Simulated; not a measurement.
```cif
data_nbte2
_symmetry_space_group_name_H-M 'P 1'
_symmetry_Int_Tables_number 1
_cell_length_a 3.6926
_cell_length_b 3.6926
_cell_length_c 31.2316
_cell_angle_alpha 90.000
_cell_angle_beta 90.000
_cell_angle_gamma 120.000
_cell_volume 368.80
loop_
_atom_site_label
_atom_site_type_symbol
_atom_site_fract_x
_atom_site_fract_y
_atom_site_fract_z
_atom_site_occupancy
Nb1 Nb 0.00000 0.00000 0.30969 1
Te2 Te 0.33333 0.66667 0.36869 1
Te3 Te 0.33333 0.66667 0.25069 1
_calc_subject 'Screened interactions in NbTe2 (1H sheet)'
_calc_method 'DFT, PBE, plane waves, PAW (and 1 further level or step)'
_calc_program 'unnamed code'
_calc_settings_of_one_run 'cutoff 420 eV, 6×6×1 k-mesh, smearing width 0.08 eV, default PAW, coordination {"Nb": "prismatic"}, magnetic state non-magnetic by constraint, PAW set soft 2'
_calc_cost '2 runs, 23 min in all on 4 threads of Arm Neoverse V1, shared host (the runs of this entry)'
_calc_notes 'The program’s warnings: xc potential rough in thin density. The structure was relaxed with PBE. Limits: no spin-orbit coupling. The bands cross the Fermi level under this constraint, which need not be the crystal’s state: magnetic order, correlation or a lattice distortion may open a gap.'
_calc_nb_d_anion_p 'U 5.84 eV, U′ 5.18 eV, J 0.34 eV, bare V 12.0 eV'
_calc_method 'constrained RPA on non-magnetic PBE, 6×6×1 mesh, static; search for lower states off'
```

[Paths, hosts, dates, memory and timing lines, banners, echoed tables and standing remarks are left out of the program output.]

[Logs are printed without paths, hosts, clocks, repeated set-up lines and the standing remarks that a program may print on its own settings, such as how far it seeks lower states.]

[Runs of the session that timed out or met a known fault of the program may be left out.]

[Hosts, paths, dates, database ids (printed as entryN), source tags and the programs' standing remarks are cut or masked in the printed files.]
